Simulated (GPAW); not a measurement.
## Sc2NS2 MXene monolayer: dipole along the normal against field, fitted and tested on a withheld row

System: Sc2NS2 MXene monolayer, 2 S, 2 Sc and 1 N in the cell. Cell as run: a = 3.303, b = 3.303, c = 23.909 Å, angles 90.0, 90.0, 120.0°, 5 atoms. From the study “Screening of a field by Sc2NS2 MXene monolayer”.

Method: GPAW, PAW setups; layer in a repeated cell with vacuum, relaxation of atoms and in-plane cell; induced dipole against applied field (GPAW 26.7.0). Settings shared by all rows: cutoff 500 eV. The cell holds an odd number of electrons, so without spin polarisation it must come out metallic and without a moment, whatever its true state. The layer's cell and atoms come from the relaxation; spin-orbit coupling and temperature are left out.

Results; the value marked ? is withheld:

```
field (V/Å)  dipole along the normal (e·Å)
       -0.2                        -0.0819
       -0.1                        -0.0410
      -0.05                        -0.0205
          0                        -0.0006
       0.05                         0.0205
        0.1                              ?
        0.2                         0.0819
        0.3                         0.1229
```

**Question.** What dipole along the normal should the row at field = 0.1 V/Å hold? Fit a suitable law to the other rows.

**Law.** In a weak field the induced dipole is proportional to the field, so the points should lie on a straight line whose intercept is the permanent dipole. In symbols, p = c0 + c1 F, with dipole along the normal in e·Å.

**Fit.** Least squares on 7 rows: the means are 0.0285714 for F and 0.0116143 for the value; the sums about the means are Sxx = 0.179286 and Sxy = 0.0734571. So c1 = Sxy/Sxx = 0.409721 and c0 = 0.0116143 − c1 × 0.0285714 = -9.2032e-5.

```
field (V/Å)  computed       fit  computed − fit
       -0.2   -0.0819  -0.08204         0.00014
       -0.1   -0.0410  -0.04106         0.00006
      -0.05   -0.0205  -0.02058         0.00008
          0   -0.0006  -0.00009        -0.00051
       0.05    0.0205   0.02039         0.00011
        0.2    0.0819   0.08185         0.00005
        0.3    0.1229   0.12282         0.00008
```

The slope, 0.41 e Å²/V, is the response of the cell; times 14.40 eV Å it is a polarisability volume α of 5.9 Å³. Over the cell's area of 9.449 Å², 4πα/A = 7.85 Å, which in a slab model is d (1 − 1/ε).

**Prediction.** At field = 0.1 V/Å the law predicts 0.04088 e·Å. The computed value is 0.0410 e·Å, 0.00012 above the prediction (0.3 % of it). The row lies between fitted rows, so this is an interpolation. The miss is smaller than the rms residual of the fit, 0.00021.

Measured cost of this study's runs, whether or not they are used above (GPAW, whole script, PBE, Sc2S2N, 5 atoms, k-mesh 12×12, cutoff 500 eV): 8 runs, 89 s to 7.3 min each, on 1 thread of Arm Neoverse V1, shared host.

[Logs are printed without paths, hosts, clocks, repeated set-up lines and the standing remarks that a program may print on its own settings, such as how far it seeks lower states.]

[Hosts, paths, dates, database ids (printed as entryN), source tags and the programs' standing remarks are cut or masked in the printed files.]
